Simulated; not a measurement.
**3-layer 1T-SnS2 (AA) in a perpendicular field**

What dipole does a perpendicular field induce in the 3-layer 1T-SnS2 (AA), and does the gap follow? A positive field points along +c.

Main program and level: unnamed code; plane-wave DFT, PBE-D3(BJ), built-in PAW.

This is a report of a sequence of runs, with most program output left out.

## Step 1: The structure

The cell holds 9 atoms: 6 S and 3 Sn. Its edges and angles: a = 3.700 Å, b = 3.700 Å, c = 53.846 Å, α = 90.0°, β = 90.0°, γ = 120.0°. Regions: layer 1: 1T-SnS2, 3 atoms (2 S and 1 Sn); layer 2: 1T-SnS2, 3 atoms (2 S and 1 Sn); layer 3: 1T-SnS2, 3 atoms (2 S and 1 Sn). Vacuum lies along c.

## Step 2: Relaxation

The starting cell is a guess, so the in-plane lattice and the atoms are relaxed first, with the slab cut off from its images along the normal.

Input file input.yaml:

```yaml
crystal:
  lattice:
    - [3.7, 0.0, 0.0]
    - [-1.85, 3.204293994, 0.0]
    - [0.0, 0.0, 53.84550053]
  atoms:
    - { symbol: S, position: [0.6666666667, 0.3333333333, 0.3937190627] }
    - { symbol: Sn, position: [0.0, 0.0, 0.4105743879] }
    - { symbol: S, position: [0.3333333333, 0.6666666667, 0.4274297131] }
    - { symbol: S, position: [0.6666666667, 0.3333333333, 0.4831446748] }
    - { symbol: Sn, position: [0.0, 0.0, 0.5] }
    - { symbol: S, position: [0.3333333333, 0.6666666667, 0.5168553252] }
    - { symbol: S, position: [0.6666666667, 0.3333333333, 0.5725702869] }
    - { symbol: Sn, position: [0.0, 0.0, 0.5894256121] }
    - { symbol: S, position: [0.3333333333, 0.6666666667, 0.6062809373] }
  periodic: [true, true, false]
kpoints:
  mp_grid: { grid: [12, 12, 1] }
hamiltonian:
  xc: pbe
  dispersion: d3bj
scf:
  occupations: { method: fermi_dirac, width: 0.05 }
  convergence: { dr2_threshold: 1.0e-09 }
relax:
  f_tol: 0.004
  max_steps: 90
  cell: {}
output:
  write_potential: true
  write_density: true
  volumetric_format: npy
```

Started as:

```console
$ dft run input.yaml --threads 4 --pin off --max-ram 8192MiB --backend cpu --events-out ev --progress --plain --runs-dir out
```

Elapsed: 6.4 min, on 4 threads of Intel Xeon at 2.50GHz (Skylake/Cascade Lake), shared host; peak memory 1.5 GiB.

Step by step:

```csv
step,energy less that of the first step (eV),largest force component (eV/Å),volume (Å³)
1,0.0000,6.1187,638.39
2,-6.9159,3.3150,667.05
3,-9.4283,1.5540,664.17
4,-10.0180,0.3522,654.98
5,-10.2063,0.2128,650.48
6,-10.3374,0.1222,643.25
7,-10.4290,0.0814,635.59
8,-10.4791,0.0329,629.16
9,-10.4935,0.0138,626.62
10,-10.4932,0.0616,629.64
11,-10.4948,0.0018,627.90
12,-10.4949,0.0004,627.75
13*,-10.4940,0.0005,627.75
14,-10.4941,0.0016,627.35
15*,-10.4940,0.0016,627.35
```

Relaxation steps marked * repeat the geometry before them on a plane-wave basis chosen anew for their cell, so energy and pressure can jump there.

Forces are held to the 12 operations that the run works with; a distortion that breaks them can't arise in this run.

```csv
cell as run,before,after,change
a (Å),3.700,3.668,-0.9 %
b (Å),3.700,3.668,-0.9 %
```

The atoms that moved most (Å, along periodic axes as changes of fractional coordinates times the final cell, across vacuum about the mean position):

```csv
atom,dx,dy,dz,length
S9,0.000,0.000,1.574,1.574
S1,0.000,0.000,-1.574,1.574
Sn2,0.000,0.000,-0.999,0.999
Sn8,0.000,0.000,0.999,0.999
S6,0.000,0.000,0.572,0.572
S4,0.000,0.000,-0.572,0.572
S7,0.000,0.000,0.427,0.427
S3,0.000,0.000,-0.427,0.427
```

Final coordinates:

```cif
data_structure
_symmetry_space_group_name_H-M 'P 1'
_symmetry_Int_Tables_number 1
_cell_length_a 3.6679
_cell_length_b 3.6679
_cell_length_c 53.8455
_cell_angle_alpha 90.000
_cell_angle_beta 90.000
_cell_angle_gamma 120.000
_cell_volume 627.35
loop_
_atom_site_label
_atom_site_type_symbol
_atom_site_fract_x
_atom_site_fract_y
_atom_site_fract_z
_atom_site_occupancy
S1 S 0.66667 0.33333 0.36448 1
Sn2 Sn 0.00000 0.00000 0.39201 1
S3 S 0.33333 0.66667 0.41950 1
S4 S 0.66667 0.33333 0.47253 1
Sn5 Sn 0.00000 0.00000 0.50000 1
S6 S 0.33333 0.66667 0.52747 1
S7 S 0.66667 0.33333 0.58050 1
Sn8 Sn 0.00000 0.00000 0.60799 1
S9 S 0.33333 0.66667 0.63552 1
```

The lattice constant a goes from 3.700 to 3.668 Å.

## Step 3: Atoms held, field 0, start network

A sawtooth potential applies the field, turning back in the middle of the vacuum. With the dipole correction the typed value is the field outside the slab. The induced dipole is small, so the SCF threshold is tight.

The cell differs from the one that the last finished run ended in (c 53.846 → 32.594 Å).

Input file input.yaml:

```yaml
crystal:
  lattice:
    - [3.6678846887, 0.0, 0.0]
    - [-1.8339423443, 3.1764813185, 0.0]
    - [0.0, 0.0, 32.5940355197]
  atoms:
    - { symbol: S, position: [0.6666666667, 0.3333333333, 0.2761241392] }
    - { symbol: Sn, position: [0.0, 0.0, 0.321606234] }
    - { symbol: S, position: [0.3333333333, 0.6666666667, 0.3670142221] }
    - { symbol: S, position: [0.6666666667, 0.3333333333, 0.4546173404] }
    - { symbol: Sn, position: [0.0, 0.0, 0.5] }
    - { symbol: S, position: [0.3333333333, 0.6666666667, 0.5453826596] }
    - { symbol: S, position: [0.6666666667, 0.3333333333, 0.6329857779] }
    - { symbol: Sn, position: [0.0, 0.0, 0.678393766] }
    - { symbol: S, position: [0.3333333333, 0.6666666667, 0.7238758608] }
kpoints:
  mp_grid: { grid: [18, 18, 1] }
  band_path:
    path: [[0, 0, 0], [0.5, 0, 0], [0.33333333, 0.33333333, 0], [0, 0, 0]]
    npoints: 16
hamiltonian:
  xc: pbe
  dispersion: d3bj
scf:
  occupations: { method: fermi_dirac, width: 0.02585 }
  convergence: { dr2_threshold: 1.0e-10 }
efield:
  axis: 3
  dipole_correction: true
  ramp_position: 0.97
  ramp_width: 0.06
  amplitude: 0
output:
  dos: { projected: true, e_range: [-6, 5] }
  write_potential: true
  write_density: true
  volumetric_format: npy
  elf: true
```

It took 66 s on 4 threads; peak memory 1.3 GiB; 4.2 min of CPU time.

This step gave:

| Property | Result |
| --- | --- |
| gap on the k-mesh | 1.468 eV |
| dipole along the normal | 1.03e-6 e·Å |
| gap along the path | 1.461 eV |
| smallest direct gap along the path | 1.713 eV |
| ionisation energy, upper face | 6.673 eV |
| electron affinity, upper face | 5.212 eV |
| gap, the smaller of path and mesh | 1.461 eV |

Running mean over a fixed 2.8 Å (it still follows the layers) of the planar mean; the ramp of the sawtooth is left out. Electron's electrostatic potential energy less the Fermi level against z:

z (Å), electron's electrostatic potential energy less the Fermi level (eV) and a bar from the least value:
```
        4       5.93 ##############################
        5       5.93 ##############################
        6       5.90 ##############################
        7       5.26 ############################
        8       1.67 ##################
        9      -1.98 #######
       10      -4.15 #
       11      -4.13 #
       12      -1.96 #######
       13       0.68 ###############
       14       0.29 ##############
       15      -2.49 #####
       16      -4.30 
       17      -3.88 #
       18      -1.45 ########
       19       0.85 ###############
       20      -0.19 ############
       21      -2.93 ####
       22      -4.34 
       23      -3.46 ###
       24      -0.70 ###########
       25       3.34 ######################
       26       5.74 #############################
       27       5.92 ##############################
       28       5.93 ##############################
       29       5.93 ##############################
```

The density of states has structure finer than the step of the table below, so its rows give means over 0.25 eV, whole bins alone (the curve runs from -6 to 2.71 eV). Peaks (eV: height): -2.910: 11.0, -1.810: 11.3, -1.620: 13.5, -1.510: 15.7, -1.420: 21.4, -1.120: 17.7, -1.040: 23.2.

Density of states against energy, zero at the Fermi level of the run, which the smearing sets inside the gap; means over each step:

```csv
energy (eV),density of states (states/eV a cell)
-5.75,1.29
-5.50,0.655
-5.25,1.55
-5.00,4.01
-4.75,5.33
-4.50,4.20
-4.25,3.64
-4.00,4.41
-3.75,4.96
-3.50,5.99
-3.25,7.80
-3.00,8.19
-2.75,5.69
-2.50,5.58
-2.25,4.51
-2.00,5.36
-1.75,8.11
-1.50,11.9
-1.25,12.3
-1.00,14.3
-0.75,2.90
-0.50,0
-0.25,0
0.00,0
0.25,0
0.50,0
0.75,0.794
1.00,2.21
1.25,3.05
1.50,4.97
1.75,5.52
2.00,5.87
2.25,1.78
2.50,0
```

Projected DOS per atom over height of the atomic layer and energy from the Fermi level. Layers: S Sn S S Sn S S Sn S from below.

Ten even steps from '0' (0.00 states/eV) to '9' (2.29 states/eV), each cell a mean:
```
000000000
121121121
232121232
121121121
010000010
000000000
000000000
000000000
000101000
909909909
808505808
503404305
302303203
313313313
424323424
323323323
212212212
112212211
222222222
111111111
000000000
000000000
```
Columns: height of the atomic layer (Å) from 9 to 23.6 (not evenly spaced); rows upwards: energy from the Fermi level (eV) from -5.96 to 2.68.

The electronic bands at the labelled points (eV, zero at the Fermi level of the run, which the smearing sets inside the gap):

```csv
point,band 36,band 37,band 38,band 39,band 40,band 41,band 42,band 43
Γ,-0.96,-0.95,-0.92,-0.92,1.29,1.74,2.18,2.95
halfway,-1.07,-0.94,-0.90,-0.84,1.48,1.73,1.95,3.97
M,-1.34,-1.29,-1.13,-1.00,0.72,0.73,0.93,3.79
halfway,-1.54,-1.43,-1.21,-1.07,1.39,1.49,1.58,4.61
K,-1.51,-1.51,-1.12,-1.12,1.38,1.78,2.17,4.81
halfway,-1.59,-1.34,-0.96,-0.82,1.98,2.01,2.02,4.63
Γ,-0.96,-0.95,-0.92,-0.92,1.29,1.74,2.18,2.95
```

ELF in the ca plane at fractional y = 0.000, with atoms of Sn within 0.2 Å of it. It is the smooth field of the valence electrons, not physical close to the nuclei.

Values, 6 rows by 16 columns, each cell a mean:
```
0.00 0.00 0.00 0.00 0.00 0.00 0.03 0.17 0.16 0.16 0.16 0.02 0.04 0.20 0.12 0.20
0.00 0.00 0.00 0.00 0.00 0.04 0.28 0.49 0.29 0.30 0.48 0.15 0.24 0.48 0.26 0.34
0.00 0.00 0.00 0.00 0.00 0.13 0.59 0.72 0.35 0.36 0.72 0.31 0.45 0.69 0.26 0.46
0.00 0.00 0.00 0.00 0.00 0.10 0.53 0.69 0.34 0.36 0.69 0.28 0.41 0.66 0.27 0.44
0.00 0.00 0.00 0.00 0.00 0.02 0.17 0.36 0.25 0.26 0.35 0.09 0.15 0.36 0.24 0.29
0.00 0.00 0.00 0.00 0.00 0.00 0.02 0.14 0.12 0.13 0.14 0.01 0.02 0.18 0.08 0.17
```
Columns run along c (16.0 Å, from fractional 0.05 to 0.54 of the cell), rows up along a (3.7 Å). Atoms in or near the plane, at fractional coordinates: Sn at (0.32, 0.00), Sn at (0.50, 0.00).

Valence density in the ca plane at fractional y = 0.000, with atoms of Sn within 0.2 Å of it. It is the smooth field of the valence electrons, not physical close to the nuclei.

Ten steps, logarithmic in the rise over the least value, from '0' (0 e/Å³) to '9' (14 e/Å³), each cell a mean:
```
00000000000000000000124798621000000012479862
00000000000000000000113565421100000012356542
00000000000000000001122233222110000112223322
00000000000000000012222111222210001222211122
00000000000000000012222111222211001222211122
00000000000000000012222111222211001222211122
00000000000000000011222222222110001122222222
00000000000000000001122444321100000112244432
00000000000000000000124687521000000012368752
00000000000000000000125899631000000012489963
```
Columns run along c (16.0 Å, from fractional 0.05 to 0.54 of the cell), rows up along a (3.7 Å). Atoms in or near the plane, at fractional coordinates: Sn at (0.32, 0.00), Sn at (0.50, 0.00).

Electrostatic potential energy in the ca plane at fractional y = 0.000, with atoms of Sn within 0.2 Å of it. With pseudopotentials it is smooth inside the atoms' cores, unlike the true potential.

Values in eV, 6 rows by 16 columns, each cell a mean:
```
  7   7   7   7   7   7   6   1  -7  -7   2   6   6  -2  -4  -9
  7   7   7   7   7   7   6   3  -7  -7   3   6   5   2  -9  -5
  7   7   7   7   7   7   5   1   2   2   1   5   4   0   2   2
  7   7   7   7   7   7   5   1   1   1   1   5   5   1   0   1
  7   7   7   7   7   7   6   3 -11 -10   3   6   6   1 -12  -8
  7   7   7   7   7   7   6   0  -4  -4   1   6   6  -4   1  -7
```
Columns run along c (16.0 Å, from fractional 0.05 to 0.54 of the cell; values clipped at the 3rd and 97th percentile), rows up along a (3.7 Å). Atoms in or near the plane, at fractional coordinates: Sn at (0.32, 0.00), Sn at (0.50, 0.00).

The gap is 1.46 eV, with the valence edge 6.67 eV and the conduction edge 5.21 eV under the upper vacuum level.

## Step 4: Atoms held, field 0.05 V/Å

Changes to input.yaml since step 3:

```diff
@@ -31,5 +31,4 @@
   ramp_width: 0.06
-  amplitude: 0
+  amplitude: 0.05
 output:
-  dos: { projected: true, e_range: [-6, 5] }
   write_potential: true
@@ -37,2 +36 @@
   volumetric_format: npy
-  elf: true
```

Wall time 66 s (4 threads); peak memory 1.1 GiB; 4.1 min of CPU time.

The dipole is 0.0473 e·Å, and the gap 1.438 eV.

## Step 5: Single point, field -0.05 V/Å

Changes to input.yaml since step 4:

```diff
@@ -31,3 +31,3 @@
   ramp_width: 0.06
-  amplitude: 0.05
+  amplitude: -0.05
 output:
```

Elapsed: 67 s, on 4 threads; peak memory 1.1 GiB.

The dipole is -0.0473 e·Å, and the gap 1.438 eV.

## Step 6: Atoms held, field 0.1 V/Å

Changes to input.yaml since step 5:

```diff
@@ -29,5 +29,5 @@
   dipole_correction: true
-  ramp_position: 0.97
-  ramp_width: 0.06
-  amplitude: -0.05
+  ramp_position: 0.9616
+  ramp_width: 0.0767
+  amplitude: 0.1
 output:
```

Elapsed: 70 s, on 4 threads; peak memory 1.1 GiB.

The dipole is 0.0946 e·Å, and the gap 1.396 eV.

## Step 7: Single point, field -0.1 V/Å

Changes to input.yaml since step 6:

```diff
@@ -31,3 +31,3 @@
   ramp_width: 0.0767
-  amplitude: 0.1
+  amplitude: -0.1
 output:
```

The job ended after 72 s (4 threads; peak memory 1.1 GiB; 4.5 min of CPU time).

The dipole is -0.0946 e·Å, and the gap 1.396 eV.

## Step 8: Atoms held, field 0.2 V/Å

Changes to input.yaml since step 7:

```diff
@@ -31,3 +31,3 @@
   ramp_width: 0.0767
-  amplitude: -0.1
+  amplitude: 0.2
 output:
```

Elapsed: 68 s, on 4 threads; peak memory 1.1 GiB; 4.3 min of CPU time.

The dipole is 0.189 e·Å, and the gap 1.267 eV.

## Step 9: Single point, field -0.2 V/Å

Changes to input.yaml since step 8:

```diff
@@ -31,3 +31,3 @@
   ramp_width: 0.0767
-  amplitude: 0.2
+  amplitude: -0.2
 output:
```

Run time: 70 s. Hardware: 4 threads; peak memory 1.1 GiB; 4.4 min of CPU time.

The dipole is -0.189 e·Å, and the gap 1.267 eV.

## Step 10: Atoms held, field 0.3 V/Å

Changes to input.yaml since step 9:

```diff
@@ -29,5 +29,5 @@
   dipole_correction: true
-  ramp_position: 0.9616
-  ramp_width: 0.0767
-  amplitude: -0.2
+  ramp_position: 0.9594
+  ramp_width: 0.0811
+  amplitude: 0.3
 output:
```

Wall time 71 s (4 threads); peak memory 1.1 GiB; 4.5 min of CPU time.

The dipole is 0.284 e·Å, and the gap 1.106 eV.

## Step 11: Atoms held, field -0.3 V/Å

Changes to input.yaml since step 10:

```diff
@@ -31,3 +31,3 @@
   ramp_width: 0.0811
-  amplitude: 0.3
+  amplitude: -0.3
 output:
```

It took 74 s on 4 threads; peak memory 1.1 GiB.

The dipole is -0.284 e·Å, and the gap 1.106 eV.

## Step 12: Single point, field 0.4 V/Å

Changes to input.yaml since step 11:

```diff
@@ -29,5 +29,5 @@
   dipole_correction: true
-  ramp_position: 0.9594
-  ramp_width: 0.0811
-  amplitude: -0.3
+  ramp_position: 0.931
+  ramp_width: 0.1381
+  amplitude: 0.4
 output:
```

Run time: 73 s. Hardware: 4 threads; peak memory 1.1 GiB; 4.6 min of CPU time.

The dipole is 0.379 e·Å, and the gap 0.942 eV.

## Step 13: Atoms held, field -0.4 V/Å

Changes to input.yaml since step 12:

```diff
@@ -31,3 +31,3 @@
   ramp_width: 0.1381
-  amplitude: 0.4
+  amplitude: -0.4
 output:
```

Wall time 71 s (4 threads); peak memory 1.1 GiB.

The dipole is -0.379 e·Å, and the gap 0.942 eV.

## Step 14: Response, atoms held

This step: plane-wave DFT, PBE-D3(BJ), built-in PAW; response to a field along the normal, atoms held.

The dipoles give the slope, and the difference of two potentials shows where the field is screened.

Numbers from this step:

```
equivalent conductor thickness p/(ε₀AE) : 14.69 Å
distance between the outer atoms        : 14.59 Å
```

Table of dipole of the cell by applied field:

```csv
applied field (V/Å),dipole of the cell (e·Å)
-0.400,-0.379
-0.300,-0.284
-0.200,-0.189
-0.100,-0.0946
-0.050,-0.0473
0.000,1.0e-6
0.050,0.0473
0.100,0.0946
0.200,0.189
0.300,0.284
0.400,0.379
```

Local field over the applied field, running mean. From the potentials at -0.05 and 0.05 V/Å; running mean over 2.8 Å. Table of local field over applied field by z:

```csv
z (Å),local field over applied field
5,0.997
6,0.970
7,0.819
8,0.512
9,0.215
10,0.0745
11,0.0702
12,0.153
13,0.241
14,0.227
15,0.128
16,0.0567
17,0.0773
18,0.171
19,0.248
20,0.213
21,0.113
22,0.0576
23,0.112
24,0.321
25,0.645
26,0.905
27,0.987
28,0.999
```

Electrons, planar mean, per unit field. Induced electron density against z:

z (Å), induced electron density (e/Å³ per V/Å) and a bar from the least value:
```
      4.5    0.00000 ###############
      5.0    0.00001 ###############
      5.5    0.00003 ###############
      6.0    0.00011 ################
      6.5    0.00033 #################
      7.0    0.00090 ###################
      7.5    0.00214 ########################
      8.0    0.00351 ##############################
      8.5    0.00244 #########################
      9.0    0.00110 ####################
      9.5    0.00021 ################
     10.0   -0.00092 ###########
     10.5   -0.00001 ###############
     11.0    0.00096 ###################
     11.5   -0.00018 ##############
     12.0   -0.00094 ###########
     12.5   -0.00163 ########
     13.0   -0.00149 #########
     13.5    0.00047 #################
     14.0    0.00185 #######################
     14.5    0.00122 ####################
     15.0    0.00084 ###################
     15.5   -0.00053 #############
     16.0   -0.00055 #############
     16.5    0.00037 #################
     17.0    0.00073 ##################
     17.5   -0.00071 ############
     18.0   -0.00109 ###########
     18.5   -0.00186 #######
     19.0   -0.00086 ###########
     19.5    0.00120 ####################
     20.0    0.00180 #######################
     20.5    0.00099 ###################
     21.0    0.00049 #################
     21.5   -0.00093 ###########
     22.0   -0.00017 ##############
     22.5    0.00079 ##################
     23.0    0.00014 ################
     23.5   -0.00108 ###########
     24.0   -0.00204 ######
     24.5   -0.00356 
     25.0   -0.00245 #####
     25.5   -0.00107 ###########
     26.0   -0.00040 #############
     26.5   -0.00013 ###############
     27.0   -0.00004 ###############
     27.5   -0.00001 ###############
     28.0    0.00000 ###############
```

The smaller of the gaps on the path and on the k-mesh, counted as 0 under 0.03 eV. Table of gap by applied field:

```csv
applied field (V/Å),gap (eV)
-0.400,0.942
-0.300,1.11
-0.200,1.27
-0.100,1.40
-0.050,1.44
0.000,1.46
0.050,1.44
0.100,1.40
0.200,1.27
0.300,1.11
0.400,0.942
```

By hand: between -0.05 and 0.05 V/Å the dipole changes by 0.09458 e·Å, a slope of 0.9458 e·Å²/V. A perfect conductor of thickness t has p = ε₀AEt, so t = 180.95 × 0.9458 / 11.651 = 14.69 Å (e/ε₀ = 180.95 V·Å, A in Å²).

The induced dipole is that of a conductor 14.69 Å thick.

## Step 15: Results

```
gap without field                          : 1.46 eV
ionisation energy, upper face              : 6.67 eV
electron affinity, upper face              : 5.21 eV
equivalent conductor thickness, atoms held : 14.7 Å
```

The induced dipole equals that of a perfect conductor 14.69 Å thick, while the outer atoms lie 14.59 Å apart; an out-of-plane ε follows only once a thickness t is chosen, by 1 − 1/ε = 14.69 Å / t. The gap goes from 1.46 eV to 0.94 eV at -0.4 V/Å. With the field reversed the gap is 0.94 eV at 0.4 V/Å. Semilocal functionals give gaps that are too small, and excitons are not included. Atoms moved by up to 1.6 Å in the relaxation, so the end structure is to be read from its coordinates and not from the name. Spin-orbit coupling is left out, which matters for the bands of elements this heavy.

[Logs are printed without paths, hosts, clocks, repeated set-up lines and the standing remarks that a program may print on its own settings, such as how far it seeks lower states.]

[Hosts, paths, dates, database ids (printed as entryN), source tags and the programs' standing remarks are cut or masked in the printed files.]

[Maps of the electrostatic potential energy from the program leave out the sawtooth potential of an applied field or a dipole correction, so their vacuum need not be flat; planar profiles and work functions include it.]

[The density of states shown here was stored with 400 of the rows of the run's finer table, so its peaks can read low, often by over a quarter, or be missed, and its means over a window can be off by a tenth or more.]
